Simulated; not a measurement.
# A defect in a wire: Ge wire along [110], 2 atoms a period, H-terminated, Sn in place of one edge or surface Ge, part 2 of 3

Aim: how much does this defect scatter, and at which energies?

DFT PBE, plane waves, PAW; relaxation of a wire's period (the session's first sound run).

So far. Step 2 (Relaxation of atoms and period): The cell's length comes to 4.064 Å with spin left out. Step 3 (The wire at its relaxed period): At the computed energy nearest the Fermi level there are 0 channels a spin; the gap is 2.93 eV.

## Step 4: Relaxing the junction

This step: DFT PBE, plane waves, PAW; relaxation of a junction in a wire, ends held.

System of this step: Ge wire along [110], 2 atoms a period, H-terminated, Sn in place of one edge or surface Ge. The cell holds 42 atoms: 28 H, 13 Ge and 1 Sn. Its edges and angles: a = 10.041 Å, b = 9.347 Å, c = 28.448 Å, α = 90.0°, β = 90.0°, γ = 90.0°. Regions: held atoms, 24 atoms (16 H and 8 Ge); free atoms, 18 atoms (12 H, 5 Ge and 1 Sn). Vacuum lies along a and b. The structure's axis is c.

18 atoms at the defect are free to relax, while 24 stay where the perfect wire has them, so that the ends still repeat as a lead. The cutoff is set under the files' recommended one to save time.

Input file input.yaml:

```yaml
crystal:
  lattice:
    - [10.041, 0.0, 0.0]
    - [0.0, 9.347, 0.0]
    - [0.0, 0.0, 28.4483041561]
  atoms:
    - { symbol: H, position: [0.341535919, 0.367022257, 0.0] }
    - { symbol: Ge, position: [0.432855664, 0.500025106, 0.0] }
    - { symbol: Ge, position: [0.567177484, 0.500025106, 0.071428571] }
    - { symbol: H, position: [0.658497229, 0.367022257, 0.071428571] }
    - { symbol: H, position: [0.658497229, 0.633027955, 0.071428571] }
    - { symbol: H, position: [0.341535919, 0.633027955, 0.0] }
    - { symbol: H, position: [0.341535919, 0.367022257, 0.142857143] }
    - { symbol: Ge, position: [0.432855664, 0.500025106, 0.142857143] }
    - { symbol: Ge, position: [0.567177484, 0.500025106, 0.214285714] }
    - { symbol: H, position: [0.658497229, 0.367022257, 0.214285714] }
    - { symbol: H, position: [0.658497229, 0.633027955, 0.214285714] }
    - { symbol: H, position: [0.341535919, 0.633027955, 0.142857143] }
    - { symbol: H, position: [0.341535919, 0.367022257, 0.285714286] }
    - { symbol: Ge, position: [0.432855664, 0.500025106, 0.285714286] }
    - { symbol: Ge, position: [0.567177484, 0.500025106, 0.357142857] }
    - { symbol: H, position: [0.658497229, 0.367022257, 0.357142857] }
    - { symbol: H, position: [0.658497229, 0.633027955, 0.357142857] }
    - { symbol: H, position: [0.341535919, 0.633027955, 0.285714286] }
    - { symbol: H, position: [0.341535919, 0.367022257, 0.428571429] }
    - { symbol: Ge, position: [0.432855664, 0.500025106, 0.428571429] }
    - { symbol: Sn, position: [0.567177484, 0.500025106, 0.5], spin: 0.3 }
    - { symbol: H, position: [0.658497229, 0.367022257, 0.5] }
    - { symbol: H, position: [0.658497229, 0.633027955, 0.5] }
    - { symbol: H, position: [0.341535919, 0.633027955, 0.428571429] }
    - { symbol: H, position: [0.341535919, 0.367022257, 0.571428571] }
    - { symbol: Ge, position: [0.432855664, 0.500025106, 0.571428571] }
    - { symbol: Ge, position: [0.567177484, 0.500025106, 0.642857143] }
    - { symbol: H, position: [0.658497229, 0.367022257, 0.642857143] }
    - { symbol: H, position: [0.658497229, 0.633027955, 0.642857143] }
    - { symbol: H, position: [0.341535919, 0.633027955, 0.571428571] }
    - { symbol: H, position: [0.341535919, 0.367022257, 0.714285714] }
    - { symbol: Ge, position: [0.432855664, 0.500025106, 0.714285714] }
    - { symbol: Ge, position: [0.567177484, 0.500025106, 0.785714286] }
    - { symbol: H, position: [0.658497229, 0.367022257, 0.785714286] }
    - { symbol: H, position: [0.658497229, 0.633027955, 0.785714286] }
    - { symbol: H, position: [0.341535919, 0.633027955, 0.714285714] }
    - { symbol: H, position: [0.341535919, 0.367022257, 0.857142857] }
    - { symbol: Ge, position: [0.432855664, 0.500025106, 0.857142857] }
    - { symbol: Ge, position: [0.567177484, 0.500025106, 0.928571429] }
    - { symbol: H, position: [0.658497229, 0.367022257, 0.928571429] }
    - { symbol: H, position: [0.658497229, 0.633027955, 0.928571429] }
    - { symbol: H, position: [0.341535919, 0.633027955, 0.857142857] }
magnetization:
  spin_polarized: true
kpoints:
  mp_grid: { grid: [1, 1, 1] }
scf:
  occupations: { method: fermi_dirac, width: 0.1 }
hamiltonian:
  xc: pbe
relax:
  constraints:
    - { sites: [0, 1, 2, 3, 4, 5, 6, 7, 8, 9, 10, 11, 30, 31, 32, 33, 34, 35, 36, 37, 38, 39, 40, 41] }
  f_tol: 0.06
  max_steps: 35
basis:
  ecutwfc: "350 eV"
```

Launch:

```bash
$ dft run input.yaml --threads 4 --pin off --max-ram 16384MiB --backend cpu --events-out ev --progress --plain --runs-dir out
```

Numbers of over 12 decimals in the logs are rounded to 6 here.

The program printed:

```text
[...]
Warning: crystal.symmetry: narrowed to the stabiliser of the relax constraints — unitary ops 4 → 2; lowered at sites 12, 13, 17, 30, 31, 35 (the operations that carried what is held of a site onto what its image site leaves free; the constrained walk keeps no symmetry that its constraints do not admit)
[...]
Crystal: 42 atoms, lattice volume = 2669.965 Å³
Basis set: ecut = 350 eV, 39653 PW (Γ), exchange–correlation on 128×120×360 points (8 copies of the dense FFT grid, shifted against one another)
Bands: 155, of which v1, the nominal top of the filled ones, is band 112 counted from 1 (111 counted from 0)
Symmetry: 2 space group operations
k-points: 1
[...]
Starting moments: Σ|m| = 0.3 μB on 1 of 42 sites
[...]
SCF iter   1: F=—  HF=-62304.423870 eV  |F-HF|=—  |Δ(HF+E_count)|=         —  Δρ=1.56e-2 (↑1.56e-2 ↓1.56e-2)  dr2=2.28e1  dr2_m=5.69e-2  M=0.000 μB ∫|m|=0.025 μB  β_m=0.30  ethr=3.10e-3  ⟨swp⟩=10.0  Hψ=1683  notcnv=0
[...]
spin=Collinear: Resta preconditioning applied to the charge; magnetization (m = ρ↑ − ρ↓) channel mixes plain (no charge-response kernel on spin).
SCF iter   2: F=—  HF=-62299.966810 eV  |F-HF|=—  |Δ(HF+E_count)|=    4.46e0  Δρ=1.01e-2 (↑1.00e-2 ↓1.01e-2)  dr2=9.72e0  dr2_m=2.84e-2  M=0.000 μB ∫|m|=0.018 μB  β_m=0.30  ethr=3.10e-3  ⟨swp⟩=2.0  Hψ=414  notcnv=0  defer=70
[...]
SCF iter   6: F=—  HF=-62296.701926 eV  |F-HF|=—  |Δ(HF+E_count)|=   6.38e-3  Δρ=3.01e-4 (↑2.63e-4 ↓3.01e-4)  dr2=5.20e-4  dr2_m=1.74e-3  M=0.000 μB ∫|m|=0.006 μB  β_m=0.30  ethr=1.91e-6  ⟨swp⟩=2.0  Hψ=338  notcnv=0  defer=66
[...]
spin-set hold released at iteration 6 (site moments contracting): the magnetisation degrees of freedom join the quasi-Newton model from the next iteration; the mixer history was flushed
SCF iter   7: F=—  HF=-62296.701968 eV  |F-HF|=—  |Δ(HF+E_count)|=   4.18e-5  Δρ=2.05e-4 (↑1.88e-4 ↓2.05e-4)  dr2=1.74e-4  dr2_m=8.68e-4  M=0.000 μB ∫|m|=0.005 μB  β_m=0.61  ethr=2.32e-7  ⟨swp⟩=2.5  Hψ=430  notcnv=0  defer=66
[...]
SCF iter   9: F=-62296.702050 eV  HF=-62296.702050 eV  |F-HF|=6.14e-7  |Δ(HF+E_count)|=   9.22e-6  Δρ=3.33e-6 (↑3.33e-6 ↓2.92e-6)  dr2=3.65e-7  dr2_m=1.75e-7  M=0.000 μB ∫|m|=0.001 μB  ethr=8.12e-9  ⟨swp⟩=3.5  Hψ=733  notcnv=0
WARN: the starting moments were not kept: the SCF closed with an absolute magnetisation of 6.8e-4 μB, where they sum to 0.3 μB in size (1 site). That is at most 0.1 of that sum. Measured as dr2_m measures the in/out step, that magnetisation stands 3.1e-8 eV from none, at or under the dr2_threshold of 9.0e-5 eV: it is no larger than a step whose dr2_m would equal this threshold. The system may hold no moment; this SCF [...]
SCF 1 converged in 9 iterations: F = -62296.702050 eV  dr2 = 3.65e-7
[...]
relax step   1: F+E_penalty+E_count = -62296.70205031 eV  Δ(F+E_penalty+E_count) = +0.000e0 eV  max|allowed force component| = 2.753e0 eV/Å  Δτ_max = 0.0000 Å  (9 SCF iters, dr2 threshold 9.00e-5 eV, accepted)
[...]
Starting moments: Σ|m| = 0.3 μB on 1 of 42 sites; this step starts from the density that it was given
[...]
SCF iter   5: F=-62297.508316 eV  HF=-62297.508314 eV  |F-HF|=1.89e-6  |Δ(HF+E_count)|=   4.26e-5  Δρ=1.05e-5 (↑1.03e-5 ↓1.05e-5)  dr2=1.26e-5  dr2_m=8.71e-8  M=-0.000 μB ∫|m|=0.000 μB  ethr=4.46e-8  ⟨swp⟩=3.0  Hψ=864  notcnv=0
the starting moments were not kept: the SCF closed with an absolute magnetisation of 2.3e-4 μB, where they sum to 0.3 μB in size (1 site). That is at most 0.1 of that sum. Measured as dr2_m measures the in/out step, that magnetisation stands 5.1e-9 eV from none, at or under the dr2_threshold of 1.0e-4 eV: it is no larger than a step whose dr2_m would equal this threshold.
SCF 2 converged in 5 iterations: F = -62297.508316 eV  dr2 = 1.26e-5
[...]
relax step   2: F+E_penalty+E_count = -62297.50831609 eV  Δ(F+E_penalty+E_count) = -8.063e-1 eV  max|allowed force component| = 3.029e-1 eV/Å  Δτ_max = 0.1947 Å  (5 SCF iters, dr2 threshold 1.00e-4 eV, accepted)
SCF iter   1: F=—  HF=-62297.559682 eV  |F-HF|=—  |Δ(HF+E_count)|=         —  Δρ=1.34e-3 (↑1.28e-3 ↓1.34e-3)  dr2=1.30e-1  dr2_m=1.14e-3  M=-0.000 μB ∫|m|=0.004 μB  β_m=0.30  ethr=7.12e-4  ⟨swp⟩=4.0  Hψ=712  notcnv=0  defer=54
[...]
SCF iter   6: F=-62297.533720 eV  HF=-62297.533719 eV  |F-HF|=1.19e-6  |Δ(HF+E_count)|=   3.49e-6  Δρ=2.22e-6 (↑2.20e-6 ↓2.22e-6)  dr2=5.49e-7  dr2_m=1.24e-8  M=0.000 μB ∫|m|=0.000 μB  ethr=2.56e-9  ⟨swp⟩=4.0  Hψ=838  notcnv=0
[...]
SCF 3 converged in 6 iterations: F = -62297.533720 eV  dr2 = 5.49e-7
[...]
relax step   3: F+E_penalty+E_count = -62297.53371980 eV  Δ(F+E_penalty+E_count) = -2.540e-2 eV  max|allowed force component| = 1.037e-1 eV/Å  Δτ_max = 0.1400 Å  (6 SCF iters, dr2 threshold 5.74e-6 eV, accepted)
SCF iter   1: F=—  HF=-62297.547608 eV  |F-HF|=—  |Δ(HF+E_count)|=         —  Δρ=5.65e-4 (↑5.22e-4 ↓5.65e-4)  dr2=2.08e-2  dr2_m=3.37e-4  M=0.000 μB ∫|m|=0.002 μB  β_m=0.30  ethr=1.06e-4  ⟨swp⟩=3.0  Hψ=564  notcnv=0  defer=66
[...]
SCF iter   8: F=-62297.543563 eV  HF=-62297.543563 eV  |F-HF|=1.07e-8  |Δ(HF+E_count)|=   1.18e-7  Δρ=1.09e-7 (↑9.25e-8 ↓1.09e-7)  dr2=6.13e-10  dr2_m=7.03e-11  M=-0.000 μB ∫|m|=0.000 μB  ethr=3.15e-12  ⟨swp⟩=1.5  Hψ=787  notcnv=0
[...]
SCF 4 converged in 8 iterations: F = -62297.543563 eV  dr2 = 6.13e-10
[...]
relax step   4: F+E_penalty+E_count = -62297.54356327 eV  Δ(F+E_penalty+E_count) = -9.843e-3 eV  max|allowed force component| = 4.556e-2 eV/Å  Δτ_max = 0.0634 Å  (8 SCF iters, accepted)
SCF converged after 8 iterations
Magnetization: -0.0000 μB (112.0000 up, 112.0000 down)
Absolute magnetization: 0.0000 μB (∫|ρ↑−ρ↓|, with the PAW one-centre terms)
[...]
Per-site moments (μB) at R_I (Å): [(6.785551784537667e-10, 0.637212), (-8.965233243403301e-10, 0.637212), (-1.5458125969642622e-10, 0.637212), (6.174722590704594e-10, 0.637212), (6.174722256106017e-10, 0.637212), (6.785551782234063e-10, 0.637212), (3.1997010371063954e-9, 0.637212), (-1.4906562252571356e-9, 0.637212), (-1.3760846031600118e-9, 0.637212), (9.179986758684248e-9, 0.637212), (9.179986724144326e-9, 0.637212 [...]
Free energy (F): -62297.543563 eV
[...]
Internal energy: -62297.543560 eV  (E = F + TS)
E sigma→0 (E₀):  -62297.543562 eV
Entropy (-TS):   -0.000003 eV (-0.000 meV/atom)
Fermi energy:    -2.329751 eV
[...]
--- Forces (eV/Å), atoms counted from 1 ---
  atom   1  H     -0.00661091    -0.01096593     0.00035904
  atom   2  Ge     0.02624027     0.00000000    -0.00237506
  atom   3  Ge    -0.03532433     0.00000000    -0.00858675
  atom   4  H      0.00720320    -0.01127775     0.00082533
  atom   5  H      0.00720320     0.01127775     0.00082533
  atom   6  H     -0.00661091     0.01096593     0.00035904
  atom   7  H     -0.00757255    -0.01167746     0.00395106
  atom   8  Ge     0.06093928     0.00000000    -0.03872325
  atom   9  Ge    -0.00060567     0.00000000    -0.23370245
  atom  10  H     -0.00764870    -0.00761009     0.02145924
  atom  11  H     -0.00764870     0.00761009     0.02145924
  atom  12  H     -0.00757255     0.01167746     0.00395106
  atom  13  H      0.00649226     0.00347133    -0.00837097
  atom  14  Ge    -0.02594216    -0.00000000     0.01904972
  atom  15  Ge     0.00411900    -0.00000000     0.04556393
  atom  16  H     -0.00358843     0.00342425    -0.02093967
  atom  17  H     -0.00358843    -0.00342425    -0.02093967
  atom  18  H      0.00649226    -0.00347133    -0.00837097
  atom  19  H     -0.00158142     0.00032475    -0.00503694
  atom  20  Ge     0.00875818    -0.00000000     0.02766283
  atom  21  Sn     0.01100449    -0.00000000     0.00205549
  atom  22  H     -0.00838972     0.02956518    -0.00380829
  atom  23  H     -0.00838972    -0.02956518    -0.00380829
  atom  24  H     -0.00158142    -0.00032475    -0.00503694
  atom  25  H     -0.00039941     0.00049184     0.00962244
  atom  26  Ge     0.00661367     0.00000000    -0.03214660
  atom  27  Ge     0.02176829     0.00000000    -0.03228664
  atom  28  H     -0.00342873     0.00284393     0.01446432
  atom  29  H     -0.00342873    -0.00284393     0.01446432
  atom  30  H     -0.00039941    -0.00049184     0.00962244
  atom  31  H      0.00416163    -0.00808913    -0.01660915
  atom  32  Ge    -0.00322192    -0.00000000     0.22780079
  atom  33  Ge    -0.05342234    -0.00000000     0.03193737
  atom  34  H      0.00768107    -0.01160870    -0.00262599
  atom  35  H      0.00768107     0.01160870    -0.00262599
  atom  36  H      0.00416163     0.00808913    -0.01660915
  atom  37  H     -0.00705270    -0.01120000    -0.00038617
  atom  38  Ge     0.03309346    -0.00000000     0.00676617
  atom  39  Ge    -0.02567786    -0.00000000     0.00103492
  atom  40  H      0.00656483    -0.01094328     0.00007275
  atom  41  H      0.00656483     0.01094328     0.00007275
  atom  42  H     -0.00705270     0.01120000    -0.00038617
  max |Σ_I F_I| component: 4.44e-6 eV/Å
--- Relaxed structure (4 steps of the walk, 4 accepted, 0 SCFs on fresh bases) ---
  F+E_penalty+E_count = -62297.54356327 eV   max|allowed force component| = 4.556e-2 eV/Å
  atoms:
    - { symbol: H, position: [0.341535919, 0.367022, 0.0] }
    - { symbol: Ge, position: [0.432856, 0.500025106, 0.0] }
    - { symbol: Ge, position: [0.567177484, 0.500025106, 0.071428571] }
    - { symbol: H, position: [0.658497229, 0.367022, 0.071428571] }
    - { symbol: H, position: [0.658497229, 0.633028, 0.071428571] }
    - { symbol: H, position: [0.341535919, 0.633028, 0.0] }
    - { symbol: H, position: [0.341535919, 0.367022, 0.142857143] }
    - { symbol: Ge, position: [0.432856, 0.500025106, 0.142857143] }
    - { symbol: Ge, position: [0.567177484, 0.500025106, 0.214285714] }
    - { symbol: H, position: [0.658497229, 0.367022, 0.214285714] }
    - { symbol: H, position: [0.658497229, 0.633028, 0.214285714] }
    - { symbol: H, position: [0.341535919, 0.633028, 0.142857143] }
    - { symbol: H, position: [0.337816, 0.366687, 0.283932] }
    - { symbol: Ge, position: [0.428679, 0.500025106, 0.283764] }
    - { symbol: Ge, position: [0.564766, 0.500025106, 0.353959] }
    - { symbol: H, position: [0.655793, 0.366775, 0.354772] }
    - { symbol: H, position: [0.655793, 0.633276, 0.354772] }
    - { symbol: H, position: [0.337816, 0.633363, 0.283932] }
    - { symbol: H, position: [0.336723, 0.366842, 0.424177] }
    - { symbol: Ge, position: [0.427859, 0.500025106, 0.424012] }
    - { symbol: Sn, position: [0.577193, 0.500025106, 0.499129] }
    - { symbol: H, position: [0.678789, 0.350542, 0.499120] }
    - { symbol: H, position: [0.678789, 0.649508, 0.499120] }
    - { symbol: H, position: [0.336723, 0.633208, 0.424177] }
    - { symbol: H, position: [0.338683, 0.366834, 0.574844] }
    - { symbol: Ge, position: [0.429799, 0.500025106, 0.574695] }
    - { symbol: Ge, position: [0.568878, 0.500025106, 0.644223] }
    - { symbol: H, position: [0.659742, 0.366706, 0.643356] }
    - { symbol: H, position: [0.659742, 0.633345, 0.643356] }
    - { symbol: H, position: [0.338683, 0.633216, 0.574844] }
    - { symbol: H, position: [0.341535919, 0.367022, 0.714285714] }
    - { symbol: Ge, position: [0.432856, 0.500025106, 0.714285714] }
    - { symbol: Ge, position: [0.567177484, 0.500025106, 0.785714286] }
    - { symbol: H, position: [0.658497229, 0.367022, 0.785714286] }
    - { symbol: H, position: [0.658497229, 0.633028, 0.785714286] }
    - { symbol: H, position: [0.341535919, 0.633028, 0.714285714] }
    - { symbol: H, position: [0.341535919, 0.367022, 0.857143] }
    - { symbol: Ge, position: [0.432856, 0.500025106, 0.857143] }
    - { symbol: Ge, position: [0.567177484, 0.500025106, 0.928571429] }
    - { symbol: H, position: [0.658497229, 0.367022, 0.928571429] }
    - { symbol: H, position: [0.658497229, 0.633028, 0.928571429] }
    - { symbol: H, position: [0.341535919, 0.633028, 0.857143] }
```

It took 39 s on 4 threads of Arm Neoverse V2, shared host; peak memory 2.3 GiB.

Step by step:

```csv
step,energy less that of the first step (eV),largest force component (eV/Å)
1,0.0000,2.7526
2,-0.8063,0.3029
3,-0.8317,0.1037
4,-0.8415,0.0456
```

The atoms that moved most (Å):

```csv
atom,dx,dy,dz,length
H22,0.204,-0.154,-0.025,0.257
H23,0.204,0.154,-0.025,0.257
Ge20,-0.050,0.000,-0.130,0.139
H19,-0.048,-0.002,-0.125,0.134
H24,-0.048,0.002,-0.125,0.134
Sn21,0.101,0.000,-0.025,0.104
H25,-0.029,-0.002,0.097,0.101
H30,-0.029,0.002,0.097,0.101
```

The largest force component on a free atom ends at 0.046 eV/Å, under the limit of 0.06. Sn ends nearest to H at 1.73 Å, H at 1.73 Å, Ge at 2.61 Å and Ge at 2.61 Å.

(Continued in part 3 of 3.)

[Logs are printed without paths, hosts, clocks, repeated set-up lines and the standing remarks that a program may print on its own settings, such as how far it seeks lower states.]

[Hosts, paths, dates, database ids (printed as entryN), source tags and the programs' standing remarks are cut or masked in the printed files.]
